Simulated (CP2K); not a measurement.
# Core excitations of pyrrole

Wanted: line positions and strengths at the N K edge of pyrrole.

Program: CP2K 2026.2. Level of theory: linear-response TDDFT with core-valence separation, all-electron GAPW. Results are calculated unless marked as measured.

## Step 1: Starting point

Bond lengths: C1–C2 1.415 Å, C2–C3 1.377 Å, C3–N4 1.370 Å, C1–C5 1.377 Å, N4–C5 1.371 Å, C1–H6 1.082 Å, C2–H7 1.082 Å, C3–H8 1.082 Å, N4–H9 1.012 Å, C5–H10 1.082 Å. Angles: C1–C2–C3 107.3°, C1–C2–H7 126.9°, C3–C2–H7 125.8°, C2–C1–C5 107.3°, C2–C1–H6 126.9°, C5–C1–H6 125.8°, C2–C3–N4 108.0°, C2–C3–H8 131.2°, N4–C3–H8 120.8°, C3–N4–C5 109.3°, C3–N4–H9 125.3°, C5–N4–H9 125.3°, C1–C5–N4 108.0°, C1–C5–H10 131.2°.

## Step 2: Geometry

The start structure is a rough guess, built from the bonding pattern.

run.inp reads:

```
&GLOBAL
  PROJECT mol
  RUN_TYPE GEO_OPT
  PRINT_LEVEL LOW
  PREFERRED_DIAG_LIBRARY SCALAPACK
&END GLOBAL
&MOTION
  &GEO_OPT
    OPTIMIZER BFGS
    MAX_ITER 60
    MAX_FORCE 6.0E-4
    MAX_DR 6.0E-3
    RMS_DR 3.0E-3
  &END GEO_OPT
&END MOTION
&FORCE_EVAL
  &DFT
    BASIS_SET_FILE_NAME BASIS_MOLOPT_UZH
    POTENTIAL_FILE_NAME POTENTIAL_UZH
    CHARGE 0
    &MGRID
      CUTOFF 320
      REL_CUTOFF 40
    &END MGRID
    &SCF
      EPS_SCF 1.0E-6
      MAX_SCF 60
    &END SCF
    &XC
      &XC_FUNCTIONAL PBE
      &END XC_FUNCTIONAL
    &END XC
  &END DFT
  &SUBSYS
    &CELL
      ABC 12 12 12
      PERIODIC XYZ
    &END CELL
    &TOPOLOGY
      &CENTER_COORDINATES
      &END CENTER_COORDINATES
    &END TOPOLOGY
    &COORD
      C    -0.009900   -1.114200    0.432000
      C    -1.143400   -0.327100    0.117000
      C    -0.684800    0.884900   -0.349000
      N     0.685200    0.856300   -0.326200
      C     1.105900   -0.358600    0.148600
      H    -0.008100   -2.123300    0.823300
      H    -2.182100   -0.613700    0.219200
      H    -1.214400    1.762700   -0.694000
      H     1.291300    1.613600   -0.614600
      H     2.160300   -0.580600    0.243700
    &END COORD
    &KIND C
      BASIS_SET TZV2P-MOLOPT-PBE-GTH-q4
      POTENTIAL GTH-PBE-q4
    &END KIND
    &KIND N
      BASIS_SET TZV2P-MOLOPT-PBE-GTH-q5
      POTENTIAL GTH-PBE-q5
    &END KIND
    &KIND H
      BASIS_SET TZV2P-MOLOPT-PBE-GTH-q1
      POTENTIAL GTH-PBE-q1
    &END KIND
  &END SUBSYS
&END FORCE_EVAL
```

Command:

```
$ OMP_NUM_THREADS=4 cp2k.psmp -i run.inp -o run.out
```

Numbers of over 12 decimals in the logs are rounded to 6 here.

Log:

```text
 [... set-up and first SCF ...]
    14 DIIS/Diag.  0.47E-06    0.6     0.00000052       -35.6546397205 -5.07E-12
  *** SCF run converged in    14 steps ***
  Electronic density on regular grids:        -26.0000000000        0.0000000000
  Core density on regular grids:               25.9999999982       -0.0000000018
  Total charge density on r-space grids:       -0.0000000018
  Total charge density g-space grids:          -0.0000000018
  Overlap energy of the core charge distribution:               2.57397e-06
[...]
Total charge density on r-space grids:       -0.0000000018
  Total charge density g-space grids:          -0.0000000018
  Overlap energy of the core charge distribution:               2.33975e-06
  Self energy of the core charge distribution:                -85.205894
  Core Hamiltonian energy:                                     26.539092
  Hartree energy:                                              34.294953
  Exchange-correlation energy:                                -11.283193
  Total energy:                                               -35.655039
 ENERGY| Total FORCE_EVAL ( QS ) energy [hartree]            -35.655039
```

Wall time 40 s (4 threads of Arm Neoverse V2, shared host); peak memory 1.1 GiB.

The optimisation converged. Bond lengths (Å): C1–C2 1.426, C1–C5 1.384, C2–C3 1.384, C3–N4 1.378, N4–C5 1.378, C–H 1.084, N–H 1.012.

## Step 3: N K edge, PBEh(45%), aug-cc-pVDZ

One atom of each bonding pattern is excited: N4 (bonded to 2 C and H).

run.inp reads:

```
&GLOBAL
  PROJECT mol
  RUN_TYPE ENERGY
  PRINT_LEVEL LOW
  PREFERRED_DIAG_LIBRARY SCALAPACK
&END GLOBAL
&FORCE_EVAL
  &DFT
    BASIS_SET_FILE_NAME EMSL_BASIS_SETS
    POTENTIAL_FILE_NAME POTENTIAL
    AUTO_BASIS RI_XAS MEDIUM
    CHARGE 0
    &MGRID
      CUTOFF 300
      REL_CUTOFF 50
      NGRIDS 5
    &END MGRID
    &QS
      METHOD GAPW
    &END QS
    &POISSON
      PERIODIC NONE
      PSOLVER WAVELET
    &END POISSON
    &SCF
      SCF_GUESS ATOMIC
      EPS_SCF 1.0E-07
      MAX_SCF 60
    &END SCF
    &XC
      &XC_FUNCTIONAL
        &HYB_GGA_XC_PBEH
          _BETA 0.45
        &END HYB_GGA_XC_PBEH
      &END XC_FUNCTIONAL
      &HF
        FRACTION 0.45
        &MEMORY
          MAX_MEMORY 6000
        &END MEMORY
      &END HF
    &END XC
    &XAS_TDP
      &DONOR_STATES
        DEFINE_EXCITED BY_INDEX
        ATOM_LIST 4
        STATE_TYPES 1s
        N_SEARCH 5
        LOCALIZE
      &END DONOR_STATES
      TAMM_DANCOFF T
      N_EXCITED 30
      GRID N 150 200
      &KERNEL
        RI_REGION 3
        &XC_FUNCTIONAL
          &HYB_GGA_XC_PBEH
            _BETA 0.45
          &END HYB_GGA_XC_PBEH
        &END XC_FUNCTIONAL
        &EXACT_EXCHANGE
          FRACTION 0.45
        &END EXACT_EXCHANGE
      &END KERNEL
    &END XAS_TDP
    &LOCALIZE
    &END LOCALIZE
  &END DFT
  &SUBSYS
    &CELL
      ABC 13 13 13
      PERIODIC NONE
    &END CELL
    &TOPOLOGY
      &CENTER_COORDINATES
      &END CENTER_COORDINATES
    &END TOPOLOGY
    &COORD
      C    -0.007275   -1.118229    0.435563
      C    -1.148886   -0.325527    0.118657
      C    -0.692377    0.893290   -0.353260
      N     0.684763    0.854342   -0.332190
      C     1.116965   -0.363419    0.147755
      H    -0.005592   -2.129200    0.828340
      H    -2.189299   -0.613909    0.221669
      H    -1.222894    1.773121   -0.697724
      H     1.291164    1.613992   -0.614391
      H     2.173430   -0.584459    0.245581
    &END COORD
    &KIND C
      BASIS_SET aug-cc-pVDZ
      POTENTIAL ALL
    &END KIND
    &KIND N
      BASIS_SET aug-cc-pVDZ
      POTENTIAL ALL
    &END KIND
    &KIND H
      BASIS_SET aug-cc-pVDZ
      POTENTIAL ALL
    &END KIND
  &END SUBSYS
&END FORCE_EVAL
```

Log:

```text
[banner, memory and clock lines left out]
 [... set-up lines ...]
 [... banner ...]
 TOTAL NUMBERS AND MAXIMUM NUMBERS
  Total number of            - Atomic kinds:                                   3
                             - Atoms:                                         10
                             - Shell sets:                                    65
                             - Shells:                                        70
                             - Primitive Cartesian functions:                120
                             - Cartesian basis functions:                    170
                             - Spherical basis functions:                    160
  Maximum angular momentum of the orbital basis functions:                     2
 SCF PARAMETERS         Density guess:                                    ATOMIC
                        max_scf:                                              60
                        max_scf_history:                                       0
                        max_diis:                                              4
                        eps_scf:                                        1.00E-07
                        eps_scf_history:                                0.00E+00
                        eps_diis:                                       1.00E-01
                        eps_eigval:                                     1.00E-05
                        level_shift [a.u.]:                             0.000000
                        Mixing method:                           DIRECT_P_MIXING
                        No outer SCF
 Extrapolation method: initial_guess
 Number of electrons:                                                         36
 Number of occupied orbitals:                                                 18
 Number of molecular orbitals:                                                18
 Number of orbital functions:                                                160
 Number of independent orbital functions:                                    160
 SCF WAVEFUNCTION OPTIMIZATION
  Step     Update method      Time    Convergence         Total energy    Change
     1 P_Mix/Diag. 0.40E+00    5.2     0.88813169      -211.6203714691 -2.12E+02
     2 P_Mix/Diag. 0.40E+00    1.5     0.51053741      -210.7643014216  8.56E-01
     3 P_Mix/Diag. 0.40E+00    1.5     0.30816504      -210.3719598859  3.92E-01
     4 P_Mix/Diag. 0.40E+00    1.5     0.18830964      -210.1832472838  1.89E-01
     5 P_Mix/Diag. 0.40E+00    1.5     0.11467759      -210.0873392645  9.59E-02
     6 P_Mix/Diag. 0.40E+00    1.5     0.06936170      -210.0362029951  5.11E-02
     7 DIIS/Diag.  0.27E-02    1.5     0.05886588      -210.0078981217  2.83E-02
     8 DIIS/Diag.  0.17E-03    1.5     0.00079006      -209.9689842269  3.89E-02
     9 DIIS/Diag.  0.62E-04    1.5     0.00013346      -209.9689844213 -1.94E-07
    10 DIIS/Diag.  0.51E-04    1.5     0.00013051      -209.9689844292 -7.88E-09
    11 DIIS/Diag.  0.24E-04    1.5     0.00004639      -209.9689844320 -2.80E-09
    12 DIIS/Diag.  0.52E-05    1.5     0.00000711      -209.9689844325 -5.05E-10
    13 DIIS/Diag.  0.25E-05    1.5     0.00000152      -209.9689844326 -3.33E-11
    14 DIIS/Diag.  0.12E-05    1.5     0.00000070      -209.9689844326 -6.31E-12
    15 DIIS/Diag.  0.36E-06    1.5     0.00000028      -209.9689844326 -1.39E-12
    16 DIIS/Diag.  0.14E-06    1.5     0.00000013      -209.9689844326 -2.84E-13
    17 DIIS/Diag.  0.13E-06    1.5     0.00000011      -209.9689844326  0.00E+00
    18 DIIS/Diag.  0.22E-07    1.5     0.00000001      -209.9689844326  1.71E-13
  *** SCF run converged in    18 steps ***
  Electronic density on regular grids:        -26.6540819906        9.3459180094
  Core density on regular grids:               36.0000000000       -0.0000000000
  Hard and soft densities (Lebedev):         -196.9003953648     -187.5544770781
  Total Rho_soft + Rho1_hard - Rho1_soft      -36.0000002773
  Total charge density (r-space):              -0.0000002773
  Total Rho_soft + Rho0_soft (g-space):        -0.0000003305
  Overlap energy of the core charge distribution:               8.33942e-06
  Self energy of the core charge distribution:               -171.302933
  Core Hamiltonian energy:                                    -34.286727
  Hartree energy:                                              66.852397
  Exchange-correlation energy:                                 -6.911779
  Hartree-Fock Exchange energy:                               -13.091718
  GAPW| Exc from hard and soft atomic rho1:                   -10.231357
  GAPW| local Eh = 1 center integrals:                        -40.996876
  Total energy:                                              -209.968984
  !===========================================================================!
  !                              XAS TDP                                      !
  !    Starting TDDFPT driven X-rays absorption spectroscopy calculations     !
  !===========================================================================!
  # Create and initialize the XAS_TDP environment
 LOCALIZE| The spread relative to a set of orbitals is computed
 LOCALIZE| Orbitals to be localized: Those with index between          1 and        5
 LOCALIZE| Spread defined by the Berry phase operator
 LOCALIZE| Optimal unitary transformation generated by Jacobi algorithm
  XAS_TDP| Reference calculation: Restricted Closed-Shell Kohn-Sham
  XAS_TDP| Tamm-Dancoff Approximation (TDA): On
  XAS_TDP| Transition Dipole Representation: VELOCITY
  XAS_TDP| EPS_PGF_XAS: 1.0E-05 (= EPS_PGF_ORB)
  XAS_TDP| EPS_FILTER: 1.0E-10
  XAS_TDP| Radial Grid(s) Info: Kind,  na,  nr
                                   N, 150, 200
  XAS_TDP| RI Region's Radius:  3.00 Ang
  XAS_TDP| XC Kernel Functional(s) used for the kernel:
 [... set-up lines ...]
  XAS_TDP| Exact Exchange Kernel: Yes
  EXACT_EXCHANGE| Scale: 0.450
  EXACT_EXCHANGE| Potential : Coulomb
  EXACT_EXCHANGE| EPS_SCREENING: 1.0E-08
  XAS_TDP| Overlap matrix occupation:  1.00
  # Localizing core orbitals for better identification
    Spread Functional     sum_in -w_i ln(|z_in|^2)    sum_in w_i(1-|z_in|^2)
                          sum_in w_i(1-|z_in|^2)/n
    Initial Spread (Berry) :                13.0423114558       12.2766532871
                                             2.4553306574
    Localization by iterative Jacobi rotation
    Localization  for spin   1 converged in      3 iterations
    Spread Functional     sum_in -w_i ln(|z_in|^2)    sum_in w_i(1-|z_in|^2)
                          sum_in w_i(1-|z_in|^2)/n
    Total Spread (Berry) :                   0.4646776574        0.4642005470
                                             0.0928401094
  # Diagonalize localized MOs wrt the KS matrix in the subspace of each excited
    atom for better donor state identification.
  # Assign the relevant subset of the    5  lowest energy MOs to excited atoms
                    Associated    Associated        Distance to   MO spread (Ang^2)
  Spin  MO index    atom index     atom kind    MO center (Ang)   -w_i ln(|z_ij|^2)
     1         1             4             N          7.153E-06           1.985E-02
  # Integrating the xc kernel on the atomic grids ...
      Excited atom, natoms in RI_REGION:
                 4                    8
  # Computing the RI 3-center Coulomb integrals ...
  # Computing the RI 3-center Exchange integrals for batch    1(/   1) of 1 atoms of kind: N
  # Start of calculations for donor state of type 1s for atom   4 of kind N
    The following localized MO(s) have been associated with the donor state(s)
    based on the overlap with the components of a minimal STO basis:
                                             Spin   MO index     overlap(sum)
                                                1          1          0.99280
    The next best overlap for spin 1 is 0.00000 for MO with index    1
    Mulliken population analysis retricted to the associated MO(s) yields:
                                                  Spin  MO index     charge
                                                     1         1      0.993
    Calculations done:
    First singlet XAS excitation energy (eV):                398.239833
  !===========================================================================!
  !     End of TDDFPT driven X-rays absorption spectroscopy calculations      !
  !===========================================================================!
 ENERGY| Total FORCE_EVAL ( QS ) energy [hartree]           -209.968984
```

The job ended after 34 s (4 threads; peak memory 1.8 GiB; 91 s of CPU time).

160 basis functions. The leading line of an atom is its first one with 35 % of the strongest within 2.5 eV of its lowest line over the strength cut. The first lines with a strength over 0.0015, states within 0.01 eV together:

```
                    atom  energy (eV)  states  strength, one atom
N4 (bonded to 2 C and H)       398.24       1              0.0347
                               398.99       1              0.0146
                               401.67       1              0.0040
                               402.35       1              0.0033
                               402.65       1              0.0043
                               403.06       1              0.0209
                               403.10       1              0.0067
```

On this uncorrected scale the thresholds (GW2X ionisation energy less its shift, from the run below) lie at N4 401.7 eV; lines above them are discretised continuum.

Broadened with Gaussians of full width 0.5 eV, alike atoms added (oscillator strength per eV; rows of zeros left out):

```
E (eV)    sum
397.75  0.005
398.00  0.034
398.25  0.065
398.50  0.033
398.75  0.018
399.00  0.027
399.25  0.013
399.50  0.002
400.50  0.001
400.75  0.002
401.00  0.003
401.25  0.002
401.50  0.007
401.75  0.009
402.00  0.004
402.25  0.007
402.50  0.013
402.75  0.026
403.00  0.054
403.25  0.038
403.50  0.013
403.75  0.020
404.00  0.023
404.25  0.022
404.50  0.025
404.75  0.018
405.00  0.013
405.25  0.015
405.50  0.021
405.75  0.010
406.00  0.002
406.25  0.002
406.50  0.001
406.75  0.001
407.00  0.001
```

## Step 4: GW2X correction, N K edge

Changed: GW2X switched on. The orbitals of the earlier run with this functional and basis are copied in, so most of the SCF is skipped.

Edit run.inp of step 3 so:

```diff
@@ -25,3 +25,3 @@
     &SCF
-      SCF_GUESS ATOMIC
+      SCF_GUESS RESTART
       EPS_SCF 1.0E-07
@@ -64,2 +64,4 @@
       &END KERNEL
+      &GW2X
+      &END GW2X
     &END XAS_TDP
```

Log:

```text
 [... SCF ...]
 Total energy:                                              -209.968984
 [...]
  # Start of calculations for donor state of type 1s for atom   4 of kind N
    The following localized MO(s) have been associated with the donor state(s)
    based on the overlap with the components of a minimal STO basis:
                                             Spin   MO index     overlap(sum)
                                                1          1          0.99280
    The next best overlap for spin 1 is 0.00000 for MO with index    1
    Mulliken population analysis retricted to the associated MO(s) yields:
                                                  Spin  MO index     charge
                                                     1         1      0.993
    - GW2X correction for donor MO with spin  1 and MO index    1:
                             iteration                convergence (eV)
                                     1                       14.313852
                                     2                        3.558854
                                     3                        0.077368
                                     4                        0.000031
      Final GW2X shift for this donor MO (eV):   4.816078
    Calculations done:
    First singlet XAS excitation energy (eV):                403.055910
    Ionization potentials for XPS (GW2X):                    406.548931
  !===========================================================================!
  !     End of TDDFPT driven X-rays absorption spectroscopy calculations      !
  !===========================================================================!
 ENERGY| Total FORCE_EVAL ( QS ) energy [hartree]           -208.826837
```

Wall time 10 s (4 threads); peak memory 1.8 GiB; 27 s of CPU time.

The closing ENERGY line (-208.827 Ha) differs from the SCF total energy (-209.969 Ha); it is printed after the GW2X step and isn't used here.

Against PBEh(45%) in aug-cc-pVDZ, the leading line moves by +4.82 eV, to 403.06 eV.

```
atom  GW2X shift (eV)  core ionisation energy (eV)  leading line (eV)  term value (eV)
  N4             4.82                       406.55             403.06             3.49
```

## Step 5: Another functional, N K edge

Changed: functional from PBEh(45%) to BHandHLYP.

Edit run.inp of step 3 so:

```diff
@@ -31,8 +31,7 @@
       &XC_FUNCTIONAL
-        &HYB_GGA_XC_PBEH
-          _BETA 0.45
-        &END HYB_GGA_XC_PBEH
+        &HYB_GGA_XC_BHANDHLYP
+        &END HYB_GGA_XC_BHANDHLYP
       &END XC_FUNCTIONAL
       &HF
-        FRACTION 0.45
+        FRACTION 0.5
         &MEMORY
@@ -56,8 +55,7 @@
         &XC_FUNCTIONAL
-          &HYB_GGA_XC_PBEH
-            _BETA 0.45
-          &END HYB_GGA_XC_PBEH
+          &HYB_GGA_XC_BHANDHLYP
+          &END HYB_GGA_XC_BHANDHLYP
         &END XC_FUNCTIONAL
         &EXACT_EXCHANGE
-          FRACTION 0.45
+          FRACTION 0.5
         &END EXACT_EXCHANGE
```

Log:

```text
 [... SCF ...]
 Total energy:                                              -210.063591
 [...]
  # Start of calculations for donor state of type 1s for atom   4 of kind N
    The following localized MO(s) have been associated with the donor state(s)
    based on the overlap with the components of a minimal STO basis:
                                             Spin   MO index     overlap(sum)
                                                1          1          0.99276
    The next best overlap for spin 1 is 0.00000 for MO with index    1
    Mulliken population analysis retricted to the associated MO(s) yields:
                                                  Spin  MO index     charge
                                                     1         1      0.993
    Calculations done:
    First singlet XAS excitation energy (eV):                400.550637
  !===========================================================================!
  !     End of TDDFPT driven X-rays absorption spectroscopy calculations      !
  !===========================================================================!
 ENERGY| Total FORCE_EVAL ( QS ) energy [hartree]           -210.063591
```

Elapsed: 32 s, on 4 threads; peak memory 1.8 GiB.

Against PBEh(45%) in aug-cc-pVDZ, the leading line moves by +2.31 eV, to 400.55 eV; the strength of N4's goes from 0.0347 to 0.0374. The next line of N4 over the strength cut lies 0.63 eV higher, against 0.75.

[end of part 1 of 2]

[Banner, clock and machine lines of the logs are left out without a mark of their own.]

[Logs are printed without paths, hosts, clocks, repeated set-up lines and the standing remarks that a program may print on its own settings, such as how far it seeks lower states.]

[Hosts, paths, dates, database ids (printed as entryN), source tags and the programs' standing remarks are cut or masked in the printed files.]
